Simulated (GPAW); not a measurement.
Records of electronic-structure calculations.

```xyz
3
Lattice="3.554 0.000 0.000 -1.777 3.078 0.000 0.000 0.000 20.491" Properties=species:S:1:pos:R:3 subject="Screening of a field by 1T-PdS2 monolayer" method="GPAW, PAW setups; slab in vacuum (and 2 further levels or steps)" program="GPAW 26.7.0" settings_of_one_run="mode pw, cutoff 400 eV, PBE, k mesh (9, 9), fermi-dirac smearing, smearing width 0.05 eV, nbands 160, dipole on, probe 6.8 Å, vac 9 Å" cost="10 runs, 21 min in all on 1 thread of Arm Neoverse V2, shared host (the runs of this entry)" notes="The layer’s cell and atoms come from the relaxation; spin-orbit coupling and temperature are left out." work_function_both_faces_fermi_level_placed_in_the_gap_by_the_smearing="5.73 eV" ionisation_energy_from_the_upper_face_highest_filled_level_on_the_mesh="6.35 eV" electron_affinity_from_the_upper_face_lowest_empty_kohn_sham_level_on_the_mesh="5.12 eV" dipole_along_the_normal="-1.7e-4 e Å" induced_dipole_per_field="0.273 e Å per V/Å" out_of_plane_polarisability_per_area_alpha_eps_0_a="4.51 Å"
S     1.777    1.026    9.000
Pd    0.000    0.000   10.246
S     0.000    2.052   11.491
```

[Logs are printed without paths, hosts, clocks, repeated set-up lines and the standing remarks that a program may print on its own settings, such as how far it seeks lower states.]

[Hosts, paths, dates, database ids (printed as entryN), source tags and the programs' standing remarks are cut or masked in the printed files.]
